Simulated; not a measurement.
# What other settings do to the phonons of KBr (model cell, started as zinc blende), part 2 of 2

Which inputs matter for the phonons of KBr (model cell, started as zinc blende), and which break the run?

DFT PBEsol, scalar-relativistic, plane waves, PAW.

So far, highest frequency on the path or at a solved wavevector (cm⁻¹): step 3 (phonons on a q mesh) 155.

The structure was built from a prototype and need not be the compound's stable phase.

## (4) Test: a smaller cell

The change under test: a smaller cell. A smaller cell should stiffen most modes. Against the base run the input also has a 2×2×2 q mesh, its own field response in place of the typed tensors and a cap on SCF iterations.

File input.yaml:

```yaml
crystal:
  lattice:
    - [0.0, 3.4725026092, 3.4725026092]
    - [3.4725026092, 0.0, 3.4725026092]
    - [3.4725026092, 3.4725026092, 0.0]
  atoms:
    - { symbol: K, position: [0.0, 0.0, 0.0] }
    - { symbol: Br, position: [0.25, 0.25, 0.25] }
kpoints:
  mp_grid: { grid: [8, 8, 8] }
hamiltonian:
  xc: pbesol
scf:
  occupations: { method: fixed }
  max_iter: 80
output:
  eigenvalues: true
phonons:
  method: dfpt
  dielectric: true
  rigid_motions: translations
  qmesh: [2, 2, 2]
  temperatures: { t_max: 1000, t_step: 50 }
  qpath:
    path:
      - [[0.0, 0.0, 0.0], [-0.5, -0.5, 0.0], [-0.375, -0.375, 0.25]]
      - [[-0.375, 0.0, 0.375], [0.0, 0.0, 0.0], [0.0, 0.0, 0.5], [-0.5, -0.25, 0.25], [-0.5, -0.5, 0.0]]
    npoints: 10
```

Launch:

```
dft run input.yaml --threads 4 --pin off --max-ram 7168MiB --backend cpu --events-out ev --progress --plain --runs-dir out
```

Numbers of over 12 decimals in the logs are rounded to 6 here.

What it wrote:

```text
[...]
Crystal: 2 atoms, lattice volume = 83.745 Å³
Basis set: ecut = 420 eV, 1639 PW (Γ), exchange–correlation on 72×72×72 points (8 copies of the dense FFT grid, shifted against one another)
Bands: 12, of which v1, the nominal top of the filled ones, is band 8 counted from 1 (7 counted from 0)
Symmetry: 24 space group operations
k-points: 95 of 512 (irreducible under 4 space group operations, time reversal used)
[...]
SCF iter   1: F=—  HF=-4255.670294 eV  |F-HF|=—  |Δ(HF+E_count)|=         —  Δρ=1.53e-3  dr2=1.36e-3  ethr=1.77e-3  ⟨swp⟩=4.8  Hψ=6294  notcnv=0  defer=167
[...]
SCF iter   7: F=-4255.669321 eV  HF=-4255.669321 eV  |F-HF|=2.18e-11  |Δ(HF+E_count)|=   1.14e-9  Δρ=1.78e-7  dr2=3.00e-11  ethr=1.00e-12  ⟨swp⟩=10.8  Hψ=8924  notcnv=0
SCF 1 converged in 7 iterations: F = -4255.669321 eV  dr2 = 3.00e-11
[...]
SCF converged after 7 iterations
Free energy (F): -4255.669321 eV
[...]
Internal energy: -4255.669321 eV  (E = F + TS)
E sigma→0 (E₀):  -4255.669321 eV
Fermi energy:    -0.309838 eV
[...]
--- Band table (eV; the first three rows and the last of 95) ---
  k-point 0: bands = [... 4 lower, -11.1043, -0.3767, -0.3767, -0.3767, 4.2420, 8.5346, 8.5346, 9.7807]
  k-point 1: bands = [... 4 lower, -11.0555, -0.4666, -0.3693, -0.3693, 4.5426, 8.3415, 8.3415, 9.6003]
  k-point 2: bands = [... 4 lower, -10.9504, -0.6444, -0.3520, -0.3520, 5.2704, 8.1443, 8.1443, 8.9112]
  k-point 94: bands = [... 4 lower, -10.7056, -0.6662, -0.5902, -0.3178, 6.1302, 7.0705, 9.1052, 9.2604]
[...]
ASR residual: 1.716e-4 → 0.000e0 eV/Å²; symmetrization residual: 1.393e-6 eV/Å²
  ASR residual per site (eV/Å²): 1.63e-5 1.72e-4
  Γ frequencies (cm⁻¹): 0.00 0.00 0.00 159.39 159.39 159.39
  ε∞ (high-frequency dielectric tensor):
        2.226000     0.000000     0.000000
       -0.000000     2.226000    -0.000000
        0.000000    -0.000000     2.226000
  ε⁰ (static dielectric tensor: ions relaxed, cell fixed):
        3.103376     0.000000    -0.000000
       -0.000000     3.103376    -0.000000
        0.000000    -0.000000     3.103376
  ε⁰ − ε∞ (ionic part):
        0.877377    -0.000000    -0.000000
       -0.000000     0.877377     0.000000
       -0.000000     0.000000     0.877377
[...]
Born effective charges Z* (e; rows j = field, columns β = displacement):
    site 0:
         0.99797   -0.00000   -0.00000
         0.00000    0.99797   -0.00000
        -0.00000   -0.00000    0.99797
    site 1:
        -0.99797    0.00000    0.00000
        -0.00000   -0.99797    0.00000
         0.00000    0.00000   -0.99797
  Z* charge neutrality: 3.632e-5 e pre-enforcement
[...]
optical modes at Γ without the LO–TO term, one row a degenerate level:
      ω (cm⁻¹)  modes    IR ((D/Å)²/amu)
        159.39      3             2.6257
  optical modes at Γ + LO–TO along q̂ = [1.0000, 0.0000, 0.0000]:
      ω (cm⁻¹)  modes    IR ((D/Å)²/amu)
        159.39      2             1.7505
        188.20      1             0.8752
  optical modes at Γ + LO–TO along q̂ = [0.0000, 1.0000, 0.0000]:
      ω (cm⁻¹)  modes    IR ((D/Å)²/amu)
        159.39      2             1.7505
        188.20      1             0.8752
  optical modes at Γ + LO–TO along q̂ = [0.0000, 0.0000, 1.0000]:
      ω (cm⁻¹)  modes    IR ((D/Å)²/amu)
        159.39      2             1.7505
        188.20      1             0.8752
--- Phonons (arbitrary-q DFPT): 3 irreducible q on the 2×2×2 mesh ---
[...]
interpolated dispersion: 63 rows × 6 modes
[...]
zero-point energy: 0.036718 eV/cell   skipped modes (ω ≤ 0): 184, of them read as no rigid motion or as one in doubt: 181 (1.153e0 modes/cell left out, lowest -23.46 cm⁻¹)   left out of the sums: 1.92e-1 of the cell's modes: C_V's classical limit lies that fraction below 3 k_B per atom; for a crystal, a wire or a layer, F and S can be off by more, and a phonons.interpolated_qmesh denser along its periods is the remedy for the sampling
```

It took 29 s on 4 threads of Intel Xeon Platinum 8259CL at 2.50GHz (Skylake/Cascade Lake), shared host; peak memory 0.95 GiB.

The run finished. A setting was moved off its sound value on purpose, so it serves as a test and not as the result.

The fault put into the input: a cell 5 % too short on each side.

## (5) Test: Fermi-Dirac smearing 0.025 eV

The change under test: Fermi-Dirac smearing 0.025 eV. Smearing changes how the states near the Fermi level or the gap screen a displacement. Against the base run the input also has a 2×2×2 q mesh and no typed dielectric and Born tensors.

Edit input.yaml of step 4 so:

```diff
@@ -2,5 +2,5 @@
   lattice:
-    - [0.0, 3.4725026092, 3.4725026092]
-    - [3.4725026092, 0.0, 3.4725026092]
-    - [3.4725026092, 3.4725026092, 0.0]
+    - [0.0, 3.6552659044, 3.6552659044]
+    - [3.6552659044, 0.0, 3.6552659044]
+    - [3.6552659044, 3.6552659044, 0.0]
   atoms:
@@ -13,4 +13,3 @@
 scf:
-  occupations: { method: fixed }
-  max_iter: 80
+  occupations: { method: fermi_dirac, width: 0.025 }
 output:
@@ -19,4 +18,2 @@
   method: dfpt
-  dielectric: true
-  rigid_motions: translations
   qmesh: [2, 2, 2]
```

What it wrote:

```text
[...]
Crystal: 2 atoms, lattice volume = 97.676 Å³
Basis set: ecut = 420 eV, 1917 PW (Γ), exchange–correlation on 72×72×72 points (8 copies of the dense FFT grid, shifted against one another)
Bands: 12, of which v1, the nominal top of the filled ones, is band 8 counted from 1 (7 counted from 0)
Symmetry: 24 space group operations
k-points: 29 of 512 (time reversal used)
[...]
SCF iter   1: F=—  HF=-4255.753246 eV  |F-HF|=—  |Δ(HF+E_count)|=         —  Δρ=1.32e-3  dr2=1.00e-3  ethr=1.77e-3  ⟨swp⟩=6.8  Hψ=2516  notcnv=0
[...]
SCF iter   8: F=-4255.752851 eV  HF=-4255.752851 eV  |F-HF|=0.00e0  |Δ(HF+E_count)|=  4.18e-11  Δρ=1.64e-8  dr2=3.14e-13  ethr=1.00e-12  ⟨swp⟩=6.0  Hψ=1517  notcnv=0
SCF 1 converged in 8 iterations: F = -4255.752851 eV  dr2 = 3.14e-13
[...]
iter 1 solved again at ethr=6.58e-7 eV; its pass at ethr=3.10e-3 eV (dr2=1.05e-4 eV) is discarded
SCF iter   1: F=—  HF=-4255.752850 eV  |F-HF|=—  |Δ(HF+E_count)|=         —  Δρ=1.11e-6  dr2=6.17e-10  ethr=6.58e-7  ⟨swp⟩=3.0  Hψ=3494  notcnv=0
eigensolver tolerance schedule: the retry pair's looser diagonalisation over-reported the residual by 170432.17 of it (diagonalisation noise at an unbounded share of the residual, at the tolerance the schedule requests for it); recorded, not acted on — ethr = c·dr2/N_el stays at c = 1.0e-1
[...]
SCF iter   2: F=—  HF=-4255.752851 eV  |F-HF|=—  |Δ(HF+E_count)|=   7.70e-7  Δρ=7.38e-7  dr2=4.49e-10  ethr=3.86e-12  ⟨swp⟩=4.1  Hψ=1002  notcnv=0
[...]
SCF iter   6: F=-4255.752851 eV  HF=-4255.752851 eV  |F-HF|=4.55e-12  |Δ(HF+E_count)|=  3.64e-12  Δρ=1.38e-7  dr2=9.80e-12  ethr=1.00e-12  ⟨swp⟩=2.0  Hψ=569  notcnv=0
SCF 2 converged in 6 iterations: F = -4255.752851 eV  dr2 = 9.80e-12
k-points: 95 of 512 (irreducible under 4 space group operations, time reversal used)
[...]
SCF iter   3: F=-4255.752851 eV  HF=-4255.752851 eV  |F-HF|=1.91e-11  |Δ(HF+E_count)|=  3.00e-11  Δρ=3.18e-7  dr2=3.74e-11  ethr=1.00e-12  ⟨swp⟩=5.3  Hψ=6001  notcnv=0
SCF 3 converged in 3 iterations: F = -4255.752851 eV  dr2 = 3.74e-11
[...]
WARN: eigensolver did not converge in 2 slots of this pass, the one above among them; of largest residual over every band (k=5): 1 band(s) unlocked (lowest unlocked band 11, counted from 0; max residual 2.24e-2 eV among the unlocked bands, 2.24e-2 eV over every band); of lowest unlocked band (k=5): band 11
[...]
SCF converged after 8 iterations
Free energy (F): -4255.752851 eV
[...]
Internal energy: -4255.752851 eV  (E = F + TS)
E sigma→0 (E₀):  -4255.752851 eV
Fermi energy:    1.179078 eV
[...]
--- Band table (eV; the first three rows and the last of 29) ---
  k-point 0: bands = [... 4 lower, -12.2016, -1.0849, -1.0849, -1.0849, 3.2706, 7.5783, 7.5783, 8.5980]
  k-point 1: bands = [... 4 lower, -12.1638, -1.1577, -1.0819, -1.0819, 3.5278, 7.4065, 7.4065, 8.4226]
  k-point 2: bands = [... 4 lower, -12.0839, -1.3073, -1.0751, -1.0751, 4.1737, 7.2204, 7.2204, 7.6536]
  k-point 28: bands = [... 4 lower, -11.9124, -1.3390, -1.2743, -1.0854, 5.3275, 6.1595, 7.8322, 7.9096]
[...]
ASR residual: 4.100e-5 → 0.000e0 eV/Å²; symmetrization residual: 3.391e-7 eV/Å²
  ASR residual per site (eV/Å²): 2.09e-5 4.10e-5
  Γ frequencies (cm⁻¹): 0.00 0.00 0.00 119.24 119.24 119.24
  Unit cell's response to a homogeneous field, on a k mesh of 8×8×8: 1 representative field direction (Σ response iterations 7)
  ε∞ (high-frequency dielectric tensor):
        2.080269     0.000000    -0.000000
       -0.000000     2.080269    -0.000000
        0.000000    -0.000000     2.080269
  ε⁰ (static dielectric tensor): not given — the deck does not say what the cell's rigid motions are, and on a molecule in a box or a wire the rigid rotations would enter the sum over the modes at Γ. For a crystal or a slab, whose only rigid motions are the translations, set phonons.rigid_motions: translations.
  Born effective charges Z* (e; rows j = field, columns β = displacement):
    site 0:
         1.03174    0.00000    0.00000
         0.00000    1.03174   -0.00000
         0.00000   -0.00000    1.03174
    site 1:
        -1.03174   -0.00000   -0.00000
        -0.00000   -1.03174    0.00000
        -0.00000    0.00000   -1.03174
  Z* charge neutrality: 3.043e-5 e pre-enforcement
[...]
optical modes at Γ without the LO–TO term, one row a degenerate level:
      ω (cm⁻¹)  modes    IR ((D/Å)²/amu)
        119.24      3             2.8064
  optical modes at Γ + LO–TO along q̂ = [1.0000, 0.0000, 0.0000]:
      ω (cm⁻¹)  modes    IR ((D/Å)²/amu)
        119.24      2             1.8709
        155.04      1             0.9355
  optical modes at Γ + LO–TO along q̂ = [0.0000, 1.0000, 0.0000]:
      ω (cm⁻¹)  modes    IR ((D/Å)²/amu)
        119.24      2             1.8709
        155.04      1             0.9355
  optical modes at Γ + LO–TO along q̂ = [0.0000, 0.0000, 1.0000]:
      ω (cm⁻¹)  modes    IR ((D/Å)²/amu)
        119.24      2             1.8709
        155.04      1             0.9355
--- Phonons (arbitrary-q DFPT): 3 irreducible q on the 2×2×2 mesh ---
[...]
interpolated dispersion: 63 rows × 6 modes
[...]
```

Run time: 32 s. Hardware: 4 threads; peak memory 1 GiB; 2 min of CPU time.

Numbers from this step:

```
sum-rule residual before enforcement                       : 4.10e-5 eV/Å²
miss of the charge sum rule                                : 3.04e-5 e
Debye temperature (second moment)                          : 174 K
logarithmic mean frequency                                 : 68 cm⁻¹
lowest mode on the q mesh (acoustic modes at Γ apart)      : 16.97 cm⁻¹
zero-point energy per atom                                 : 15.5 meV
vibrational entropy at 300 K                               : 53.12 J/(mol atoms K)
edges of the widest gap between branches, on path and mesh : 83.9, 113.9 cm⁻¹
```

Frequencies (cm⁻¹) solved at each irreducible wavevector; negative means imaginary. Frequencies by wavevector, by row:

```
q in reciprocal lattice units  star  mode 1  mode 2  mode 3  mode 4  mode 5  mode 6
                        0 0 0     1       0       0       0   119.2   119.2   119.2
                     0 0 -0.5     4      17      17    83.2   119.4   119.4     128
                  0 -0.5 -0.5     3      33      33    83.9   119.5   119.5   126.5
```

Without the LO-TO term. Patterns of degenerate modes are one choice out of their space. The modes at Γ (shares of kinetic energy by element, %):

```
mode  frequency (cm⁻¹)  symmetry  K %  Br %
   1               0.0  acoustic   33    67
   2               0.0  acoustic   33    67
   3               0.0  acoustic   33    67
   4             119.2        T2   67    33
   5             119.2        T2   67    33
   6             119.2        T2   67    33
```

With Fermi-Dirac smearing 0.025 eV the modes at Γ move by less than 0.1 cm⁻¹. The gap is many times the width, so the smearing changes the occupations by next to nothing.

## (6) Test: a typed displacement of 0.002 Å

The change under test: a typed displacement of 0.002 Å. A short step drowns in force noise and a long one picks up anharmonic terms. Against the base run the input also has finite displacements, to which this key belongs, in place of linear response, in a 2×2×2 supercell and no typed dielectric and Born tensors.

Edit input.yaml of step 5 so:

```diff
@@ -13,3 +13,3 @@
 scf:
-  occupations: { method: fermi_dirac, width: 0.025 }
+  occupations: { method: fixed }
 output:
@@ -17,4 +17,4 @@
 phonons:
-  method: dfpt
-  qmesh: [2, 2, 2]
+  method: fd
+  supercell: [2, 2, 2]
   temperatures: { t_max: 1000, t_step: 50 }
@@ -25 +25,2 @@
     npoints: 10
+  amplitude: 0.002
```

What it wrote:

```text
[...]
Crystal: 16 atoms, lattice volume = 781.406 Å³
Basis set: ecut = 420 eV, 15353 PW (Γ), exchange–correlation on 144×144×144 points (8 copies of the dense FFT grid, shifted against one another)
Bands: 80, of which v1, the nominal top of the filled ones, is band 64 counted from 1 (63 counted from 0)
Symmetry: 192 space group operations
k-points: 8 of 64 (time reversal used)
[...]
SCF iter   1: F=—  HF=-34046.022807 eV  |F-HF|=—  |Δ(HF+E_count)|=         —  Δρ=2.14e-8  dr2=2.35e-12  ethr=1.00e-12  ⟨swp⟩=3.0  Hψ=1612  notcnv=0
[...]
SCF iter   2: F=-34046.022807 eV  HF=-34046.022807 eV  |F-HF|=0.00e0  |Δ(HF+E_count)|=  7.28e-12  Δρ=8.69e-9  dr2=3.74e-13  ethr=1.00e-12  ⟨swp⟩=2.1  Hψ=1186  notcnv=0
SCF 1 converged in 2 iterations: F = -34046.022807 eV  dr2 = 3.74e-13
[...]
Crystal: 2 atoms, lattice volume = 97.676 Å³
Basis set: ecut = 420 eV, 1917 PW (Γ), exchange–correlation on 72×72×72 points (8 copies of the dense FFT grid, shifted against one another)
Bands: 12, of which v1, the nominal top of the filled ones, is band 8 counted from 1 (7 counted from 0)
Symmetry: 24 space group operations
k-points: 95 of 512 (irreducible under 4 space group operations, time reversal used)
[...]
SCF iter   3: F=-4255.752851 eV  HF=-4255.752851 eV  |F-HF|=1.82e-11  |Δ(HF+E_count)|=  3.00e-11  Δρ=2.68e-7  dr2=3.06e-11  ethr=1.00e-12  ⟨swp⟩=6.3  Hψ=5474  notcnv=0
SCF 2 converged in 3 iterations: F = -4255.752851 eV  dr2 = 3.06e-11
[...]
Symmetry: 4 space group operations
k-points: 18 of 64 (time reversal used)
[...]
SCF iter   1: F=—  HF=-34046.022824 eV  |F-HF|=—  |Δ(HF+E_count)|=         —  Δρ=2.81e-5  dr2=9.83e-6  ethr=7.93e-10  ⟨swp⟩=3.0  Hψ=5855  notcnv=0  defer=149
eigensolver tolerance schedule calibrated: the retry pair's looser diagonalisation under-reported the residual by θ = 0.90 (0.14/decade); ethr = c·dr2/N_el runs at the constant in force after the calibration composes with the one it found (an armed cap, an earlier calibration), c = 5.4e-2
[...]
SCF iter   2: F=—  HF=-34046.022804 eV  |F-HF|=—  |Δ(HF+E_count)|=   1.93e-5  Δρ=7.97e-6  dr2=6.81e-7  ethr=7.93e-10  ⟨swp⟩=2.0  Hψ=2437  notcnv=0  defer=149
[...]
SCF iter   7: F=-34046.022804 eV  HF=-34046.022804 eV  |F-HF|=1.46e-11  |Δ(HF+E_count)|=  1.46e-11  Δρ=9.59e-9  dr2=7.38e-13  ethr=1.00e-12  ⟨swp⟩=5.4  Hψ=5852  notcnv=0
SCF 3 converged in 7 iterations: F = -34046.022804 eV  dr2 = 7.38e-13
[...]
SCF iter   6: F=-34046.022804 eV  HF=-34046.022804 eV  |F-HF|=7.28e-12  |Δ(HF+E_count)|=  1.53e-10  Δρ=1.36e-8  dr2=2.41e-12  ethr=1.00e-12  ⟨swp⟩=5.0  Hψ=6543  notcnv=0
SCF 4 converged in 6 iterations: F = -34046.022804 eV  dr2 = 2.41e-12
[...]
SCF converged after 2 iterations
Free energy (F): -34046.022807 eV
[...]
Internal energy: -34046.022807 eV  (E = F + TS)
E sigma→0 (E₀):  -34046.022807 eV
Fermi energy:    -1.064508 eV
[...]
--- Band table (eV; the first three rows and the last of 8) ---
  k-point 0: bands = [... 60 lower, -1.0664, -1.0664, -1.0664, -1.0664, 3.2706, 5.0679, 5.0679, 5.0679, ... 12 higher]
  k-point 1: bands = [... 60 lower, -1.0689, -1.0682, -1.0682, -1.0682, 3.5278, 4.9497, 5.1529, 5.1529, ... 12 higher]
  k-point 2: bands = [... 60 lower, -1.0724, -1.0724, -1.0724, -1.0724, 4.1737, 4.1737, 5.3814, 5.3814, ... 12 higher]
  k-point 7: bands = [... 60 lower, -1.0737, -1.0737, -1.0737, -1.0737, 4.6660, 4.6660, 4.6660, 4.6660, ... 12 higher]
--- Phonons: 2 displaced members + reference (amplitude 0.002 Å, Σ member SCF iterations 13) ---
  symmetry images taken by strict's conditions (phonons.symmetry_images: auto; settled by no image being taken that strict refuses)
  ASR residual: 2.988e-4 → 0.000e0 eV/Å²; symmetrization residual: 6.342e-5 eV/Å²
  largest component of a force at the reference: 5.1e-18 eV/Å
  ASR residual per site (eV/Å²): 2.99e-4 3.46e-5
  Γ frequencies (cm⁻¹): 0.00 0.00 0.00 119.24 119.24 119.24
[...]
ε∞ (high-frequency dielectric tensor):
        2.080269     0.000000    -0.000000
       -0.000000     2.080269    -0.000000
        0.000000    -0.000000     2.080269
[...]
Born effective charges Z* (e; rows j = field, columns β = displacement):
    site 0:
         1.03174   -0.00000   -0.00000
         0.00000    1.03174   -0.00000
         0.00000   -0.00000    1.03174
    site 1:
        -1.03174    0.00000    0.00000
        -0.00000   -1.03174    0.00000
        -0.00000    0.00000   -1.03174
  Z* charge neutrality: 3.041e-5 e pre-enforcement
[...]
optical modes at Γ without the LO–TO term, one row a degenerate level:
      ω (cm⁻¹)  modes    IR ((D/Å)²/amu)
        119.24      3             2.8064
  optical modes at Γ + LO–TO along q̂ = [1.0000, 0.0000, 0.0000]:
      ω (cm⁻¹)  modes    IR ((D/Å)²/amu)
        119.24      2             1.8709
        155.04      1             0.9355
  optical modes at Γ + LO–TO along q̂ = [0.0000, 1.0000, 0.0000]:
      ω (cm⁻¹)  modes    IR ((D/Å)²/amu)
        119.24      2             1.8709
        155.04      1             0.9355
  optical modes at Γ + LO–TO along q̂ = [0.0000, 0.0000, 1.0000]:
      ω (cm⁻¹)  modes    IR ((D/Å)²/amu)
        119.24      2             1.8709
        155.04      1             0.9355
[...]
```

The job ended after 47 s (4 threads; peak memory 2.3 GiB).

Numbers from this step:

```
atoms in the supercell               : 16
sum-rule residual before enforcement : 2.99e-4 eV/Å²
mean frequency                       : 83.4 cm⁻¹
Debye temperature (second moment)    : 175 K
vibrational entropy at 300 K         : 53.11 J/(mol atoms K)
```

Without the LO-TO term. Patterns of degenerate modes are one choice out of their space. Modes at Γ, with each element's share of the kinetic energy:

```
mode  frequency (cm⁻¹)  symmetry  K %  Br %
   1               0.0  acoustic   33    67
   2               0.0  acoustic   33    67
   3               0.0  acoustic   33    67
   4             119.2        T2   67    33
   5             119.2        T2   67    33
   6             119.2        T2   67    33
```

With finite displacements and a typed displacement of 0.002 Å in place of linear response, the modes at Γ move by less than 0.1 cm⁻¹.

## (7) Summary of results

| Quantity | Value |
| --- | --- |
| highest optical mode at the zone centre (no LO-TO term), base | 119 cm⁻¹ |
| lowest optical zone-centre mode, base | 119 cm⁻¹ |
| highest optical mode at the zone centre (no LO-TO term), Fermi-Dirac smearing 0.025 eV | 119 cm⁻¹ |
| lowest optical zone-centre mode, Fermi-Dirac smearing 0.025 eV | 119 cm⁻¹ |
| highest optical mode at the zone centre (no LO-TO term), a typed displacement of 0.002 Å | 119 cm⁻¹ |
| lowest optical zone-centre mode, a typed displacement of 0.002 Å | 119 cm⁻¹ |

In words: Of the tests that ran, the largest move (40.1 cm⁻¹) comes with a smaller cell. With a smaller cell the modes at Γ move by up to 40.1 cm⁻¹, and the result is not to be trusted. With Fermi-Dirac smearing 0.025 eV the modes at Γ move by less than 0.1 cm⁻¹. The gap is many times the width, so the smearing changes the occupations by next to nothing. With finite displacements and a typed displacement of 0.002 Å in place of linear response, the modes at Γ move by less than 0.1 cm⁻¹. The program warns that the interpolation holds no quadrupole term, so branches close to Γ can be off in this crystal. The starting cell was built on a prototype and not taken from a measurement, so the phase need not exist. These are harmonic frequencies at zero temperature: anharmonic shifts, linewidths and thermal expansion are left out.

[Logs are printed without paths, hosts, clocks, repeated set-up lines and the standing remarks that a program may print on its own settings, such as how far it seeks lower states.]

[Hosts, paths, dates, database ids (printed as entryN), source tags and the programs' standing remarks are cut or masked in the printed files.]
